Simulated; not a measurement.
**Phonons of ScSiSn in the AlB2 type**

The plan: relax ScSiSn in the AlB2 type, check its phonons, and, if the lattice is stable, compute its Eliashberg function and ρ(T).

Calculated with an electronic-structure code; DFT PBE, scalar-relativistic, plane waves, PAW; PAW set soft_1.

The structure was built from a prototype and need not be the compound's stable phase.

## Step 1: The structure

The structure is hexagonal, space group P-6m2 (No. 187). Conventional cell: a = 4.295 Å, b = 4.295 Å, c = 4.509 Å, α = 90.00°, β = 90.00°, γ = 120.00°. Sc has 6 Si at 3.35 Å and 6 Sn at 3.35 Å nearest. Si has 3 Sn at 2.48 Å and 6 Sc at 3.35 Å nearest. Sn has 3 Si at 2.48 Å and 6 Sc at 3.35 Å nearest. Farther neighbours are not listed.

Coordinates:

```cif
data_structure
_symmetry_space_group_name_H-M 'P 1'
_symmetry_Int_Tables_number 1
_cell_length_a 4.2947
_cell_length_b 4.2947
_cell_length_c 4.5094
_cell_angle_alpha 90.000
_cell_angle_beta 90.000
_cell_angle_gamma 120.000
_cell_volume 72.03
loop_
_atom_site_label
_atom_site_type_symbol
_atom_site_fract_x
_atom_site_fract_y
_atom_site_fract_z
_atom_site_occupancy
Sc1 Sc 0.00000 0.00000 0.00000 1
Si2 Si 0.33333 0.66667 0.50000 1
Sn3 Sn 0.66667 0.33333 0.50000 1
```

## Step 2: Relaxing cell and atoms

Lattice constant and positions set the bands and the force constants, so the cell is relaxed first.

Contents of input.yaml:

```yaml
crystal:
  lattice:
    - [4.2947, 0.0, 0.0]
    - [-2.14735, 3.71932, 0.0]
    - [0.0, 0.0, 4.50943]
  atoms:
    - { symbol: Sc, position: [0.0, 0.0, 0.0] }
    - { symbol: Si, position: [0.33333333, 0.66666667, 0.5] }
    - { symbol: Sn, position: [0.66666667, 0.33333333, 0.5] }
kpoints:
  mp_grid: { grid: [9, 9, 8] }
hamiltonian:
  xc: pbe
  pseudopotentials: { kind: paw, paw: { folder: soft_1 } }
scf:
  occupations: { method: gaussian, width: 0.1 }
output:
  forces: true
  stress: true
  eigenvalues: true
relax:
  adjacent_minimum: "off"
  f_tol: 0.005
  max_steps: 80
  cell: { stress_tol: 0.05 }
```

Run with:

```bash
dft run input.yaml --threads 4 --pin off --max-ram 12288MiB --backend cpu --events-out ev --progress --plain --runs-dir out
```

Numbers of over 12 decimals in the logs are rounded to 6 here.

Log:

```text
Engine: dft, aarch64-unknown-linux-gnu
Pseudopotentials: kind: paw
Pseudopotential: Sc, paw, valence charge 11, recommended cutoff 420 eV (normal), soft_1/Sc.paw
Pseudopotential: Si, paw, valence charge 4, recommended cutoff 420 eV (normal), soft_1/Si.paw
Pseudopotential: Sn, paw, valence charge 14, recommended cutoff 420 eV (normal), soft_1/Sn.paw
Functional definition: PBE
  parameter kappa = 0.804
  parameter beta = 0.066725
  exchange = pbe_x(kappa = kappa, mu = beta*pi^2/3)
  correlation = pbe_c(beta = beta)
Crystal: 3 atoms, lattice volume = 72.031 Å³
Basis set: ecut = 420 eV, 1413 PW (Γ), exchange–correlation on 60×60×64 points (8 copies of the dense FFT grid, shifted against one another)
Bands: 19, of which v1, the nominal top of the filled ones, is band 15 counted from 1 (14 counted from 0)
Symmetry: 12 space group operations
Space group: P-6m2 (ITA 187), of the structure as read, at distance tolerance 4.2e-5 Å
k-points: 60 of 648 (time reversal used)
Non-local potential: Sc, projectors of the file, l = 0: 3, l = 1: 2, l = 2: 3, l = 3: 1
Non-local potential: Si, projectors of the file, l = 0: 2, l = 1: 2, l = 2: 1
Non-local potential: Sn, projectors of the file, l = 0: 2, l = 1: 2, l = 2: 2, l = 3: 1
PAW form: soft (Blöchl's): semilocal exchange-correlation on the pseudo side does not see the compensation charge
PAW one-centre angular grid: Sc, 590 points (default); XC on 64 Gauss nodes
PAW one-centre angular grid: Si, 110 points (default); XC on 64 Gauss nodes
PAW one-centre angular grid: Sn, 590 points (default); XC on 64 Gauss nodes
Initial density: superposition of atomic densities (chi_scale 0.1, normalization cell, long waves kept (reshape's long-wave potential 0.00 eV rms))
Initial wavefunctions: pseudopotential atomic-orbital guess
Functional: x = pbe(κ = 0.804, μ = 0.219515), c = pbe(β = 0.066725)
SCF iter   1: F=—  HF=-8795.611725 eV  |F-HF|=—  |Δ(HF+E_count)|=         —  Δρ=3.19e-2  dr2=1.14e0  ethr=3.10e-3  ⟨swp⟩=6.0  Hψ=6264  notcnv=0
preconditioner: auto → Kerker (q_TF=auto, 2.344 Å⁻¹)  [metal: Δε(μ)=0.019 eV  Ē_g=5.437 eV  σ=0.100 eV  W_gap=0.11  n_scr=20 (ndim 8)  ℏωp=14.5 eV  f_vac=0.000  D(μ)=3.97/eV (n_scr^D=28)]
SCF iter   2: F=—  HF=-8795.380918 eV  |F-HF|=—  |Δ(HF+E_count)|=   2.31e-1  Δρ=1.61e-2  dr2=2.54e-1  ethr=3.10e-3  ⟨swp⟩=2.0  Hψ=1858  notcnv=0  defer=7
SCF iter   3: F=—  HF=-8795.324969 eV  |F-HF|=—  |Δ(HF+E_count)|=   5.59e-2  Δρ=4.14e-3  dr2=1.53e-2  ethr=8.75e-4  ⟨swp⟩=2.0  Hψ=1680  notcnv=0  defer=7
SCF iter   4: F=—  HF=-8795.322406 eV  |F-HF|=—  |Δ(HF+E_count)|=   2.56e-3  Δρ=5.98e-4  dr2=4.28e-4  ethr=5.29e-5  ⟨swp⟩=2.2  Hψ=1753  notcnv=0  defer=7
SCF iter   5: F=—  HF=-8795.322440 eV  |F-HF|=—  |Δ(HF+E_count)|=   3.44e-5  Δρ=1.66e-4  dr2=4.11e-5  ethr=1.47e-6  ⟨swp⟩=2.7  Hψ=1673  notcnv=0  defer=7
SCF iter   6: F=—  HF=-8795.322427 eV  |F-HF|=—  |Δ(HF+E_count)|=   1.28e-5  Δρ=4.80e-5  dr2=3.46e-6  ethr=1.42e-7  ⟨swp⟩=2.3  Hψ=1484  notcnv=0  defer=7
SCF iter   7: F=—  HF=-8795.322427 eV  |F-HF|=—  |Δ(HF+E_count)|=   6.78e-7  Δρ=1.23e-5  dr2=1.89e-7  ethr=1.19e-8  ⟨swp⟩=2.1  Hψ=1674  notcnv=0  defer=7
SCF iter   8: F=-8795.322427 eV  HF=-8795.322427 eV  |F-HF|=5.47e-9  |Δ(HF+E_count)|=   1.48e-8  Δρ=2.94e-6  dr2=1.14e-8  ethr=3.45e-10  ⟨swp⟩=7.3  Hψ=5156  notcnv=0
SCF 1 converged in 8 iterations: F = -8795.322427 eV  dr2 = 1.14e-8
  greatest PAW one-centre occupation: 0.998 electrons in one spin orbital (limit 2), on the Sc atom at site 0 (counted from 0), in its partial waves of l = 0
relax step   1: F+E_penalty+E_count = -8795.32242669 eV  Δ(F+E_penalty+E_count) = +0.000e0 eV  max|allowed force component| = 2.758e-16 eV/Å  Δτ_max = 0.0000 Å  P = -0.041 GPa  Ω = 72.031 Å³  (8 SCF iters, dr2 threshold 1.00e-7 eV, accepted)
Crystal: 3 atoms, lattice volume = 70.991 Å³
Basis set: ecut = 420 eV, 1377 PW (Γ), exchange–correlation on 60×60×64 points (8 copies of the dense FFT grid, shifted against one another)
Initial density: handed on by an earlier stage of this run
Initial wavefunctions: those handed on with the density
iter 1 solved again at ethr=2.84e-5 eV; its pass at ethr=3.10e-3 eV (dr2=8.24e-3 eV) is discarded
SCF iter   1: F=—  HF=-8795.638285 eV  |F-HF|=—  |Δ(HF+E_count)|=         —  Δρ=3.09e-3  dr2=8.27e-3  ethr=2.84e-5  ⟨swp⟩=1.9  Hψ=7201  notcnv=0
preconditioner: auto → Kerker (q_TF=auto, 2.350 Å⁻¹)  [metal: Δε(μ)=0.022 eV  Ē_g=5.706 eV  σ=0.100 eV  W_gap=0.12  n_scr=20 (ndim 8)  ℏωp=14.6 eV  f_vac=0.000  D(μ)=2.64/eV (n_scr^D=20)]
SCF iter   2: F=—  HF=-8795.637041 eV  |F-HF|=—  |Δ(HF+E_count)|=   1.24e-3  Δρ=1.92e-3  dr2=3.66e-3  ethr=2.84e-5  ⟨swp⟩=1.1  Hψ=1143  notcnv=0
SCF iter   3: F=—  HF=-8795.636096 eV  |F-HF|=—  |Δ(HF+E_count)|=   9.45e-4  Δρ=4.58e-4  dr2=2.97e-4  ethr=1.26e-5  ⟨swp⟩=2.0  Hψ=1442  notcnv=0
SCF iter   4: F=—  HF=-8795.636050 eV  |F-HF|=—  |Δ(HF+E_count)|=   4.60e-5  Δρ=1.85e-4  dr2=3.70e-5  ethr=1.02e-6  ⟨swp⟩=2.5  Hψ=1636  notcnv=0
SCF iter   5: F=—  HF=-8795.636044 eV  |F-HF|=—  |Δ(HF+E_count)|=   5.64e-6  Δρ=4.46e-5  dr2=2.82e-6  ethr=1.27e-7  ⟨swp⟩=2.0  Hψ=1385  notcnv=0
SCF iter   6: F=-8795.636044 eV  HF=-8795.636044 eV  |F-HF|=1.03e-7  |Δ(HF+E_count)|=   2.38e-7  Δρ=1.29e-5  dr2=1.76e-7  ethr=1.03e-9  ⟨swp⟩=3.9  Hψ=4926  notcnv=0
SCF 2 converged in 6 iterations: F = -8795.636044 eV  dr2 = 1.76e-7
relax step   2: F+E_penalty+E_count = -8795.63604386 eV  Δ(F+E_penalty+E_count) = -3.136e-1 eV  max|allowed force component| = 2.467e-17 eV/Å  Δτ_max = 0.0000 Å  P = -0.964 GPa  Ω = 70.991 Å³  energy of the carried Pulay correction = +2.858e-5 eV  (6 SCF iters, dr2 threshold 3.00e-7 eV, accepted)
Crystal: 3 atoms, lattice volume = 68.870 Å³
Basis set: ecut = 420 eV, 1351 PW (Γ), exchange–correlation on 60×60×64 points (8 copies of the dense FFT grid, shifted against one another)
iter 1 solved again at ethr=3.23e-5 eV; its pass at ethr=3.10e-3 eV (dr2=9.37e-3 eV) is discarded
SCF iter   1: F=—  HF=-8795.876520 eV  |F-HF|=—  |Δ(HF+E_count)|=         —  Δρ=2.82e-3  dr2=9.49e-3  ethr=3.23e-5  ⟨swp⟩=1.8  Hψ=7014  notcnv=0
preconditioner: auto → Kerker (q_TF=auto, 2.362 Å⁻¹)  [metal: Δε(μ)=0.037 eV  Ē_g=5.748 eV  σ=0.100 eV  W_gap=0.20  n_scr=20 (ndim 8)  ℏωp=14.8 eV  f_vac=0.000  D(μ)=1.75/eV (n_scr^D=8)]
SCF iter   2: F=—  HF=-8795.874974 eV  |F-HF|=—  |Δ(HF+E_count)|=   1.55e-3  Δρ=1.73e-3  dr2=3.22e-3  ethr=3.23e-5  ⟨swp⟩=1.6  Hψ=1188  notcnv=0
SCF iter   3: F=—  HF=-8795.874121 eV  |F-HF|=—  |Δ(HF+E_count)|=   8.53e-4  Δρ=6.92e-4  dr2=6.62e-4  ethr=1.11e-5  ⟨swp⟩=2.5  Hψ=1699  notcnv=0
SCF iter   4: F=—  HF=-8795.873977 eV  |F-HF|=—  |Δ(HF+E_count)|=   1.44e-4  Δρ=1.51e-4  dr2=2.02e-5  ethr=2.28e-6  ⟨swp⟩=2.0  Hψ=1346  notcnv=0
SCF iter   5: F=—  HF=-8795.873981 eV  |F-HF|=—  |Δ(HF+E_count)|=   3.48e-6  Δρ=3.51e-5  dr2=1.37e-6  ethr=6.95e-8  ⟨swp⟩=2.0  Hψ=1469  notcnv=0
SCF iter   6: F=-8795.873981 eV  HF=-8795.873981 eV  |F-HF|=4.50e-8  |Δ(HF+E_count)|=   4.91e-8  Δρ=9.66e-6  dr2=9.38e-8  ethr=1.03e-9  ⟨swp⟩=6.8  Hψ=5267  notcnv=0
SCF 3 converged in 6 iterations: F = -8795.873981 eV  dr2 = 9.38e-8
relax step   3: F+E_penalty+E_count = -8795.87398053 eV  Δ(F+E_penalty+E_count) = -2.379e-1 eV  max|allowed force component| = 2.467e-17 eV/Å  Δτ_max = 0.0000 Å  P = -0.748 GPa  Ω = 68.870 Å³  energy of the carried Pulay correction = +1.031e-4 eV  (6 SCF iters, dr2 threshold 3.00e-7 eV, accepted)
[...]
relax step   4: F+E_penalty+E_count = -8796.03667692 eV  Δ(F+E_penalty+E_count) = -1.627e-1 eV  max|allowed force component| = 2.436e-16 eV/Å  Δτ_max = 0.0000 Å  P = -0.245 GPa  Ω = 66.738 Å³  energy of the carried Pulay correction = +1.810e-4 eV  (6 SCF iters, dr2 threshold 3.00e-7 eV, accepted)
[...]
relax step   5: F+E_penalty+E_count = -8796.08490820 eV  Δ(F+E_penalty+E_count) = -4.823e-2 eV  max|allowed force component| = 4.271e-16 eV/Å  Δτ_max = 0.0000 Å  P = +0.568 GPa  Ω = 64.587 Å³  energy of the carried Pulay correction = +2.626e-4 eV  (6 SCF iters, dr2 threshold 3.00e-7 eV, accepted)
[...]
relax step   6: F+E_penalty+E_count = -8796.08590963 eV  Δ(F+E_penalty+E_count) = -1.001e-3 eV  max|allowed force component| = 4.271e-16 eV/Å  Δτ_max = 0.0000 Å  P = -0.450 GPa  Ω = 65.703 Å³  energy of the carried Pulay correction = +2.152e-4 eV  (5 SCF iters, dr2 threshold 3.00e-7 eV, accepted)
[...]
relax step   7: F+E_penalty+E_count = -8796.08657001 eV  Δ(F+E_penalty+E_count) = -6.604e-4 eV  max|allowed force component| = 4.395e-16 eV/Å  Δτ_max = 0.0000 Å  P = -0.032 GPa  Ω = 65.285 Å³  energy of the carried Pulay correction = +2.333e-4 eV  (4 SCF iters, dr2 threshold 3.00e-7 eV, accepted)
[...]
relax step   8: F+E_penalty+E_count = -8796.08658148 eV  Δ(F+E_penalty+E_count) = -1.148e-5 eV  max|allowed force component| = 4.880e-16 eV/Å  Δτ_max = 0.0000 Å  P = -0.002 GPa  Ω = 65.268 Å³  energy of the carried Pulay correction = +2.342e-4 eV  (4 SCF iters, dr2 threshold 8.49e-9 eV, accepted)
Basis set: ecut = 420 eV, 1279 PW (Γ), exchange–correlation on 64×64×50 points (8 copies of the dense FFT grid, shifted against one another)
Initial wavefunctions: pseudopotential atomic-orbital guess (no wavefunctions were taken with the density)
iter 1 solved again at ethr=1.44e-7 eV; its pass at ethr=3.10e-3 eV (dr2=4.17e-5 eV) is discarded
SCF iter   1: F=—  HF=-8796.086499 eV  |F-HF|=—  |Δ(HF+E_count)|=         —  Δρ=1.11e-4  dr2=3.46e-7  ethr=1.44e-7  ⟨swp⟩=3.8  Hψ=9422  notcnv=0
preconditioner: auto → Kerker (q_TF=auto, 2.383 Å⁻¹)  [metal: Δε(μ)=0.033 eV  Ē_g=5.853 eV  σ=0.100 eV  W_gap=0.18  n_scr=20 (ndim 8)  ℏωp=15.2 eV  f_vac=0.000  D(μ)=1.58/eV (n_scr^D=8)]
SCF iter   2: F=—  HF=-8796.086538 eV  |F-HF|=—  |Δ(HF+E_count)|=   3.90e-5  Δρ=5.68e-5  dr2=1.07e-7  ethr=1.19e-9  ⟨swp⟩=2.5  Hψ=1806  notcnv=0
SCF iter   3: F=—  HF=-8796.086546 eV  |F-HF|=—  |Δ(HF+E_count)|=   7.84e-6  Δρ=3.44e-6  dr2=1.12e-8  ethr=3.70e-10  ⟨swp⟩=2.0  Hψ=1957  notcnv=0
SCF iter   4: F=—  HF=-8796.086546 eV  |F-HF|=—  |Δ(HF+E_count)|=   1.74e-9  Δρ=9.82e-7  dr2=4.01e-10  ethr=3.86e-11  ⟨swp⟩=2.3  Hψ=1563  notcnv=0
SCF iter   5: F=-8796.086546 eV  HF=-8796.086546 eV  |F-HF|=1.82e-12  |Δ(HF+E_count)|=  7.24e-10  Δρ=1.52e-7  dr2=2.12e-11  ethr=1.00e-12  ⟨swp⟩=5.2  Hψ=5611  notcnv=0
SCF 9 converged in 5 iterations: F = -8796.086546 eV  dr2 = 2.12e-11
relax step   9: F+E_penalty+E_count = -8796.08654574 eV  Δ(F+E_penalty+E_count) = +3.574e-5 eV  max|allowed force component| = 4.271e-16 eV/Å  Δτ_max = 0.0000 Å  P = -0.001 GPa  Ω = 65.268 Å³  stress off target by 1.58e-3 GPa  SCF on the basis re-selected at this cell (its energy is not comparable with the rows above)  (5 SCF iters)
basis re-selected at this cell: Δ(F+E_penalty+E_count) = +3.574e-5 eV, ΔP = +0.001 GPa vs the last step (what re-selecting the basis moved, of the pressure what is left beyond the Pulay correction that the steps carried, after the strain that the cell walked since its last selection, with what the two solves' SCF thresholds leave and, on support functions, any second-order correction that the steps lacked; it is no measure of the basis error at this ecutwfc). The dense FFT grid was sized anew with the basis: this SCF ran on 32×32×25 points, the steps before it on 30×30×32, so part of this shift can come from that change (see relax.cell in the input reference). [rest of the remark cut]
SCF converged after 5 iterations
Free energy (F): -8796.086546 eV
Harris-Foulkes:  -8796.086546 eV  (|F-HF|=1.82e-12)
Internal energy: -8796.078640 eV  (E = F + TS)
E sigma→0 (E₀):  -8796.082593 eV
Entropy (-TS):   -0.007906 eV (-2.635 meV/atom)
Fermi energy:    10.619210 eV
--- Per-component energies (eV) ---
  E_band       = -228.871583
  E_kinetic    = 415.646015
  E_local      = -1973.647603  (includes V_loc(G=0)·N_el)
  E_nonlocal   = 310.859354
  E_hartree    = 875.578878
  E_xc         = -268.337441
  E_vxc        = -233.819618  (∫ρ·V_xc dr)
  E_paw        = -5872.090487  (= ΣΔE_a)
  E_vpaw       = -499.067797  (= ΣTr[D̂ρ^β])
  E_aug_tail   = 0.000376  (compensation charges beyond the density's cutoff)
  E_ewald      = -2284.087731
  E_smearing   = -0.007906  (= −TS)
  E_closure    = -0.000000  (closes the sum)
  Σ components = -8796.086546   (vs F -8796.086546, Δ=0.00e0)
--- Forces (eV/Å), atoms counted from 1 ---
  atom   1  Sc     0.00000000     0.00000000     0.00000000
  atom   2  Si    -0.00000000     0.00000000     0.00000000
  atom   3  Sn    -0.00000000    -0.00000000    -0.00000000
  max |Σ_I F_I| component: 2.73e-16 eV/Å
--- Stress (GPa, compression-positive) ---
       -0.000529       0.000000      -0.000000
        0.000000      -0.000529      -0.000000
       -0.000000      -0.000000      -0.001577
  P = ⅓ Tr σ = -0.0009 GPa (-0.009 kbar)
--- Band table (eV; the first three rows and the last of 60) ---
  k-point 0: bands = [... 11 lower, 7.5399, 7.9463, 10.1318, 10.4067, 11.2319, 11.2319, 12.0943, 12.0943]
  k-point 1: bands = [... 11 lower, 7.6795, 8.0746, 8.8250, 10.7479, 10.7479, 10.9530, 12.7444, 12.7444]
  k-point 2: bands = [... 11 lower, 8.0774, 8.0774, 8.5198, 10.1779, 10.1779, 11.6623, 12.3467, 12.3467]
  k-point 59: bands = [... 11 lower, 6.3177, 7.4490, 7.6574, 11.1129, 11.7785, 11.8969, 12.5105, 12.5294]
--- Relaxed structure (8 steps of the walk, 8 accepted, 1 SCFs on fresh bases) ---
  F+E_penalty+E_count = -8796.08654574 eV   max|allowed force component| = 4.271e-16 eV/Å   (the final SCF, on the basis selected at the relaxed cell)
  cell:  # Å, volume = 65.2678 Å³
    - [4.535002, 0, 0.0]
    - [-2.267501, 3.927427, 0.0]
    - [0.0, 0.0, 3.664487]
  atoms:
    - { symbol: Sc, position: [0, 0, 0.0] }
    - { symbol: Si, position: [0.333333, 0.666667, 0.500000] }
    - { symbol: Sn, position: [0.666667, 0.333333, 0.500000] }
```

Wall time 19 s (4 threads of Arm Neoverse V2, shared host); peak memory 0.5 GiB.

Step by step:

```
step  energy less that of the first step (eV)  largest force component (eV/Å)  pressure (GPa)  volume (Å³)
   1                                   0.0000                          0.0000           -0.04        72.03
   2                                  -0.3136                          0.0000           -0.96        70.99
   3                                  -0.5516                          0.0000           -0.75        68.87
   4                                  -0.7143                          0.0000           -0.24        66.74
   5                                  -0.7625                          0.0000            0.57        64.59
   6                                  -0.7635                          0.0000           -0.45        65.70
   7                                  -0.7641                          0.0000           -0.03        65.29
   8                                  -0.7642                          0.0000            0.00        65.27
  9*                                  -0.7641                          0.0000            0.00        65.27
```

Relaxation steps marked * repeat the geometry before them on a plane-wave basis chosen anew for their cell, so energy and pressure can jump there.

The run keeps the 12 symmetry operations that it works with, so distortions that break them were not tested.

```
     cell as run  before  after   change
           a (Å)   4.295  4.535   +5.6 %
           b (Å)   4.295  4.535   +5.6 %
           c (Å)   4.509  3.664  -18.7 %
volume (Å³/atom)   24.01  21.76   -9.4 %
```

Final coordinates:

```cif
data_structure
_symmetry_space_group_name_H-M 'P 1'
_symmetry_Int_Tables_number 1
_cell_length_a 4.5350
_cell_length_b 4.5350
_cell_length_c 3.6645
_cell_angle_alpha 90.000
_cell_angle_beta 90.000
_cell_angle_gamma 120.000
_cell_volume 65.27
loop_
_atom_site_label
_atom_site_type_symbol
_atom_site_fract_x
_atom_site_fract_y
_atom_site_fract_z
_atom_site_occupancy
Sc1 Sc 0.00000 0.00000 0.00000 1
Si2 Si 0.33333 0.66667 0.50000 1
Sn3 Sn 0.66667 0.33333 0.50000 1
```

This step gave:

```
pressure          : -8.78e-4 GPa
volume per atom   : 21.76 Å³/atom
metallic on mesh  : yes
gap on the k-mesh : 0 eV
```

The largest force is now zero by symmetry and the largest stress component 0.0016 GPa.

## Step 3: Relaxing cell and atoms

The relaxation is repeated from the new cell as a check.

input.yaml, the sections that differ from step 2:

```yaml
crystal:
  lattice:
    - [4.5350023611, 0.0, 0.0]
    - [-2.2675011805, 3.9274272509, 0.0]
    - [0.0, 0.0, 3.6644868038]
  atoms:
    - { symbol: Sc, position: [0.0, 0.0, 0.0] }
    - { symbol: Si, position: [0.3333333333, 0.6666666667, 0.5] }
    - { symbol: Sn, position: [0.6666666667, 0.3333333333, 0.5] }
# kpoints, hamiltonian, scf, output, relax: as in step 2
```

Log:

```text
[the first part of the log is left out]
  E_vxc        = -233.819618  (∫ρ·V_xc dr)
  E_paw        = -5872.090489  (= ΣΔE_a)
  E_vpaw       = -499.067791  (= ΣTr[D̂ρ^β])
  E_aug_tail   = 0.000376  (compensation charges beyond the density's cutoff)
  E_ewald      = -2284.087731
  E_smearing   = -0.007906  (= −TS)
  E_closure    = 0.000000  (closes the sum)
  Σ components = -8796.086546   (vs F -8796.086546, Δ=0.00e0)
[...]
--- Stress (GPa, compression-positive) ---
       -0.000529      -0.000000       0.000000
       -0.000000      -0.000529       0.000000
        0.000000       0.000000      -0.001573
  P = ⅓ Tr σ = -0.0009 GPa (-0.009 kbar)
--- Band table (eV; the first three rows and the last of 60) ---
[...]
--- Relaxed structure (1 steps of the walk, 1 accepted, 1 SCFs on fresh bases) ---
[...]
cell:  # Å, volume = 65.2678 Å³
    - [4.535002, -2.886752060634856e-11, 0.0]
    - [-2.267501, 3.927427, 0.0]
    - [0.0, 0.0, 3.6644868038]
  atoms:
    - { symbol: Sc, position: [0.0, 0.0, 0.0] }
    - { symbol: Si, position: [0.333333, 0.666667, 0.500000] }
    - { symbol: Sn, position: [0.666667, 0.333333, 0.500000] }
```

Wall time 4.8 s (4 threads); peak memory 0.47 GiB; 18 s of CPU time.

Little changed from the start: no atom moved by 0.005 Å and no cell edge by 0.1 %.

Numbers from this step:

```yaml
pressure: -8.77e-4 GPa
```

The largest force is now zero by symmetry and the largest stress component 0.0016 GPa.

## Step 4: Tight relaxation

No force is left; the cell is relaxed once more with another smearing and tight thresholds.

input.yaml, as its differences from that of step 3:

```diff
@@ -15,3 +15,3 @@
 scf:
-  occupations: { method: gaussian, width: 0.1 }
+  occupations: { method: methfessel_paxton, width: 0.2 }
 output:
@@ -22,4 +22,4 @@
   adjacent_minimum: "off"
-  f_tol: 0.005
-  max_steps: 80
-  cell: { stress_tol: 0.05 }
+  f_tol: 0.001
+  max_steps: 60
+  cell: { stress_tol: 0.01 }
```

Log:

```text
[the first part of the log is left out]
  E_vxc        = -233.825440  (∫ρ·V_xc dr)
  E_paw        = -5872.091925  (= ΣΔE_a)
  E_vpaw       = -499.069013  (= ΣTr[D̂ρ^β])
  E_aug_tail   = 0.000375  (compensation charges beyond the density's cutoff)
  E_ewald      = -2284.104256
  E_smearing   = 0.003016  (= −TS)
  E_closure    = 0.000000  (closes the sum)
  Σ components = -8796.081579   (vs F -8796.081579, Δ=0.00e0)
[...]
--- Stress (GPa, compression-positive) ---
        0.000315       0.000000      -0.000000
        0.000000       0.000315      -0.000000
       -0.000000      -0.000000       0.000543
  P = ⅓ Tr σ = 0.0004 GPa (0.004 kbar)
--- Band table (eV; the first three rows and the last of 60) ---
[...]
--- Relaxed structure (3 steps of the walk, 3 accepted, 1 SCFs on fresh bases) ---
[...]
cell:  # Å, volume = 65.2645 Å³
    - [4.533623, -2.885874313768546e-11, 0.0]
    - [-2.266812, 3.926233, 0.0]
    - [0.0, 0.0, 3.666531]
  atoms:
    - { symbol: Sc, position: [0, 0, 0.0] }
    - { symbol: Si, position: [0.333333, 0.666667, 0.500000] }
    - { symbol: Sn, position: [0.666667, 0.333333, 0.500000] }
```

The job ended after 8.2 s (4 threads; peak memory 0.48 GiB).

Little changed from the start: no atom moved by 0.005 Å and no cell edge by 0.1 %.

Numbers from this step:

* pressure: 3.91e-4 GPa
* volume per atom: 21.75 Å³/atom

The largest force is now zero by symmetry and the largest stress component 5.4e-4 GPa, small enough for phonons.

[end of part 1 of 3]

[Logs are printed without paths, hosts, clocks, repeated set-up lines and the standing remarks that a program may print on its own settings, such as how far it seeks lower states.]

[Hosts, paths, dates, database ids (printed as entryN), source tags and the programs' standing remarks are cut or masked in the printed files.]
